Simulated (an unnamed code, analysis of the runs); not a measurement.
# Scatterers in a linear Pt chain, part 3 of 5

Which defect blocks the current most, and in which spin?

unnamed code; DFT PBE, plane waves, PAW; relaxation of a chain's period (the session's first sound run).

So far, conductance of the junction (G₀): step 4 (transmission, 13 atoms, defect one atom moved sideways, not …) 2.93.

## Step 7: Transmission, 13 atoms, defect one Pt replaced by Cs

This step: DFT PBE, plane waves, PAW; transmission of a junction in a chain (unnamed code).

The transmission is computed for this geometry in the same way.

input.yaml

```yaml
crystal:
  lattice:
    - [7.5, 0.0, 0.0]
    - [0.0, 7.5, 0.0]
    - [0.0, 0.0, 32.513710387]
  atoms:
    - { symbol: Pt, position: [0.5, 0.5, 2.0e-10] }
    - { symbol: Pt, position: [0.5, 0.5, 0.0723238337] }
    - { symbol: Pt, position: [0.5, 0.5, 0.1446476672] }
    - { symbol: Pt, position: [0.5, 0.5, 0.2169715012] }
    - { symbol: Pt, position: [0.5, 0.5, 0.2888582636] }
    - { symbol: Pt, position: [0.5, 0.5, 0.3619582038] }
    - { symbol: Cs, position: [0.5, 0.5, 0.4638965129] }
    - { symbol: Pt, position: [0.5, 0.5, 0.5658344264] }
    - { symbol: Pt, position: [0.5, 0.5, 0.6389370606] }
    - { symbol: Pt, position: [0.5, 0.5, 0.7108228993] }
    - { symbol: Pt, position: [0.5, 0.5, 0.7830284992] }
    - { symbol: Pt, position: [0.5, 0.5, 0.8553523327] }
    - { symbol: Pt, position: [0.5, 0.5, 0.9276761662] }
kpoints:
  mp_grid: { grid: [1, 1, 4] }
scf:
  occupations: { method: fermi_dirac, width: 0.05 }
hamiltonian:
  xc: pbe
output:
  transmission:
    e_range: [-2, 2]
    de: 0.035
    kmesh: [1, 1]
    reduced_basis: true
    leads: [[12, 0]]
  dos: { projected: true, e_range: [-4, 3] }
  write_potential: true
  write_density: true
  volumetric_format: npy
```

Command:

```sh
$ dft run input.yaml --threads 4 --pin off --max-ram 8192MiB --backend cpu --events-out ev --progress --plain --runs-dir out
```

Numbers of over 12 decimals in the logs are rounded to 6 here.

Log:

```text
[...]
Crystal: 13 atoms, lattice volume = 1828.896 Å³
Basis set: ecut = 420 eV, 35749 PW (Γ)
Bands: 135, of which v1, the nominal top of the filled ones, is band 113 counted from 1 (112 counted from 0)
Symmetry: 8 space group operations
[...]
k-points: 3 of 4 (time reversal used)
[...]
SCF iter   1: F=—  HF=-155916.293361 eV  |F-HF|=—  |Δ(HF+E_count)|=         —  Δρ=1.22e-2  dr2=2.77e1  ethr=1.77e-3  ⟨swp⟩=6.7  Hψ=1588  notcnv=0  defer=15
[...]
SCF iter  14: F=-155916.031121 eV  HF=-155916.031121 eV  |F-HF|=4.93e-8  |Δ(HF+E_count)|=   6.59e-8  Δρ=1.24e-6  dr2=7.81e-8  ethr=4.44e-11  ⟨swp⟩=21.7  Hψ=1539  notcnv=0
SCF 1 converged in 14 iterations: F = -155916.031121 eV  dr2 = 7.81e-8
[...]
transmission: 41 of 246 steps passed
transmission: 82 of 246 steps passed
[...]
transmission: 246 of 246 steps passed
[...]
SCF converged after 14 iterations
Free energy (F): -155916.031121 eV
[...]
Internal energy: -155915.805328 eV  (E = F + TS)
E sigma→0 (E₀):  -155915.918225 eV
Entropy (-TS):   -0.225793 eV (-17.369 meV/atom)
Fermi energy:    -2.457832 eV
[...]
--- Band table (eV) ---
  k-point 0: bands = [... 109 lower, -2.8415, -2.5268, -2.5268, -2.5255, -2.3402, -2.1915, -2.1734, -2.0570, ... 18 higher]
  k-point 1: bands = [... 109 lower, -2.8419, -2.5296, -2.5103, -2.5103, -2.3379, -2.3207, -2.1746, -2.0706, ... 18 higher]
  k-point 2: bands = [... 109 lower, -2.8004, -2.5345, -2.4935, -2.4935, -2.4373, -2.3354, -2.1752, -2.0846, ... 18 higher]
--- Transmission ---
  basis      : 497 plane waves across, 41 finite elements along
  points     : 1, standing for a mesh of 1 x 1
[...]
filled         : 42.2 meV under the level at which it is neutral
    channels       : 4.000000e0 a spin
[...]
junction   : crystal 0 to crystal 0, -0.48 to 29.68 Å
    transmission   : 2.895479e-1 a spin
[...]
conductance    : 3.9858e13 S/m² at 300 K (3.9857e13 on every other energy)
[...]
resistance     : 2.3274e-2 Ω µm² beyond half of each lead's own
```

Wall time 37 s (4 threads of Intel Xeon Platinum 8375C at 2.90GHz (Ice Lake), shared host); peak memory 3 GiB.

This step gave:

```
energy at zero smearing                                      : -155915.9182 eV
transmission at the energy nearest the Fermi level, one spin : 0.2895
step of the lead's Hamiltonian                               : 7.8 meV
conductance of the junction                                  : 0.2894 G₀
```

Transmission, one spin against energy, zero at the Fermi level:

```tsv
energy (eV)	transmission, one spin
-2.000	0.0559
-1.895	0.0646
-1.790	0.143
-1.685	0.0779
-1.615	0.0871
-1.510	0.102
-1.405	0.117
-1.300	0.127
-1.195	0.130
-1.090	0.129
-0.985	0.130
-0.915	0.134
-0.810	0.147
-0.705	0.169
-0.600	0.198
-0.495	0.229
-0.390	0.256
-0.285	0.273
-0.215	0.280
-0.110	0.287
-0.005	0.290
0.100	0.290
0.205	0.290
0.310	0.291
0.415	0.291
0.485	0.291
0.590	0.292
0.695	0.296
0.800	0.303
0.905	0.313
1.010	0.327
1.115	0.343
1.185	0.355
1.290	0.375
1.395	0.397
1.500	0.422
1.605	0.451
1.710	0.484
1.815	0.522
1.885	0.551
```

Open channels of the lead, one spin against energy, zero at the Fermi level:

energy (eV), open channels of the lead, one spin and a bar from the least value:
```
   -2.000       3.00 ############
   -1.790       3.00 ############
   -1.615       4.00 ##################
   -1.405       6.00 ##############################
   -1.195       6.00 ##############################
   -0.985       6.00 ##############################
   -0.810       6.00 ##############################
   -0.600       6.00 ##############################
   -0.390       4.00 ##################
   -0.215       4.00 ##################
   -0.005       4.00 ##################
    0.205       4.00 ##################
    0.415       3.00 ############
    0.590       3.00 ############
    0.800       3.00 ############
    1.010       1.00 
    1.185       1.00 
    1.395       1.00 
    1.605       1.00 
    1.815       1.00
```

Projected DOS an atom over height of the atomic layer and energy from the Fermi level. Layers: Pt Pt Pt Pt Pt Pt Cs Pt Pt Pt Pt Pt Pt (hydrogen named only where alone); broadened by a Gaussian of 0.15 eV, since few k-points sample the long cell.

Ten even steps from '_' (0.0 states/eV) to '@' (9.7 states/eV), each cell a mean:
```
__________________________
__________________________
....__________________....
......______________......
............__............
........::::__::::........
::..__..::==__==::..__..::
----::..::@@__@@::..::----
--++----::**__**::----++--
------==----__----==------
==::++::==--__--==::++::==
==--==--++::__::++--==--==
======**--..__..--**======
..::::--....__....--::::..
__..__..__..__..__..__..__
__________..__..__________
__________________________
..__..__..______..__..__..
__..____....__....____..__
__..____..______..____..__
..____....______....____..
......::..______..::..__..
```
Columns: height of the atomic layer (Å) from 6.5e-9 to 30.2 (not evenly spaced); rows upwards: energy from the Fermi level (eV) from -3.98 to 1.47.

The conductance is 0.289 G₀, with 4 channels a spin open in the lead. The lead's Hamiltonian steps by 7.8 meV, which the program lets pass, though it counts in the error estimate.

## Step 8: Conductance and thermopower from T(E), 13 atoms

This step: Landauer integrals over the computed T(E), interpolated linearly between its energies (analysis of the runs above).

This step gave:

* conductance at 300 K, interpolated from T(E): 0.2893 G₀
* thermopower at 300 K: -0.3466 μV/K
* Lorenz number over L0: 0.9969

T(E) held rigid; rough near sharp steps of T(E). Table of conductance at 300 K by shift of the leads' level:

shift of the leads' level (eV), conductance at 300 K (G₀) and a bar from the least value:
```
    -1.65      0.083 
    -1.55      0.096 #
    -1.45      0.111 ##
    -1.40      0.117 ###
    -1.30      0.126 ###
    -1.20      0.129 ####
    -1.10      0.129 ####
    -1.05      0.129 ####
    -0.95      0.132 ####
    -0.85      0.142 #####
    -0.75      0.159 ######
    -0.65      0.184 ########
    -0.60      0.198 #########
    -0.50      0.227 ###########
    -0.40      0.253 #############
    -0.30      0.270 ###############
    -0.20      0.281 ################
    -0.15      0.284 ################
    -0.05      0.288 ################
     0.05      0.290 ################
     0.15      0.290 ################
     0.20      0.290 ################
     0.30      0.290 ################
     0.40      0.290 ################
     0.50      0.291 ################
     0.60      0.293 ################
     0.65      0.295 #################
     0.75      0.300 #################
     0.85      0.308 ##################
     0.95      0.319 ###################
     1.05      0.333 ####################
     1.10      0.341 ####################
     1.20      0.358 ######################
     1.30      0.377 #######################
     1.40      0.398 #########################
     1.45      0.410 ##########################
     1.55      0.436 ############################
     1.65      0.465 ##############################
```

T(E) held rigid; rough near sharp steps of T(E). Thermopower at 300 K against shift of the leads' level:

```tsv
shift of the leads' level (eV)	thermopower at 300 K (μV/K)
-1.65	-8.75
-1.55	-10.8
-1.45	-8.93
-1.40	-7.33
-1.30	-3.44
-1.20	-0.402
-1.10	0.149
-1.05	-0.569
-0.95	-3.38
-0.85	-6.91
-0.75	-9.83
-0.65	-11.0
-0.60	-10.8
-0.50	-8.95
-0.40	-6.27
-0.30	-3.81
-0.20	-2.07
-0.15	-1.47
-0.05	-0.650
0.05	-0.121
0.15	-0.0541
0.20	-0.111
0.30	-0.0213
0.40	-0.103
0.50	-0.275
0.60	-0.694
0.65	-0.989
0.75	-1.64
0.85	-2.26
0.95	-2.85
1.05	-3.33
1.10	-3.47
1.20	-3.71
1.30	-3.94
1.40	-4.18
1.45	-4.31
1.55	-4.58
1.65	-4.89
```

The two levels move by half the bias each and T(E) is held rigid. Current from the zero-bias T(E) against bias:

```tsv
bias (V)	current from the zero-bias T(E) (μA)
0.000	0
0.100	2.24
0.200	4.48
0.300	6.71
0.400	8.93
0.500	11.1
0.600	13.3
0.700	15.5
0.800	17.6
0.900	19.7
1.000	21.7
1.100	23.7
1.200	25.6
1.300	27.5
1.400	29.3
1.500	31.1
1.600	32.9
1.700	34.6
1.800	36.4
1.900	38.1
2.000	39.9
```

The thermopower is -0.347 μV/K. The Lorenz ratio is 1.00, where the Wiedemann-Franz law gives 1. Moving the level by up to 0.1 eV either way gives -1.0 to -0.024 μV/K.

(Part 3 of 5 ends here.)

[Logs are printed without paths, hosts, clocks, repeated set-up lines and the standing remarks that a program may print on its own settings, such as how far it seeks lower states.]

[Hosts, paths, dates, database ids (printed as entryN), source tags and the programs' standing remarks are cut or masked in the printed files.]
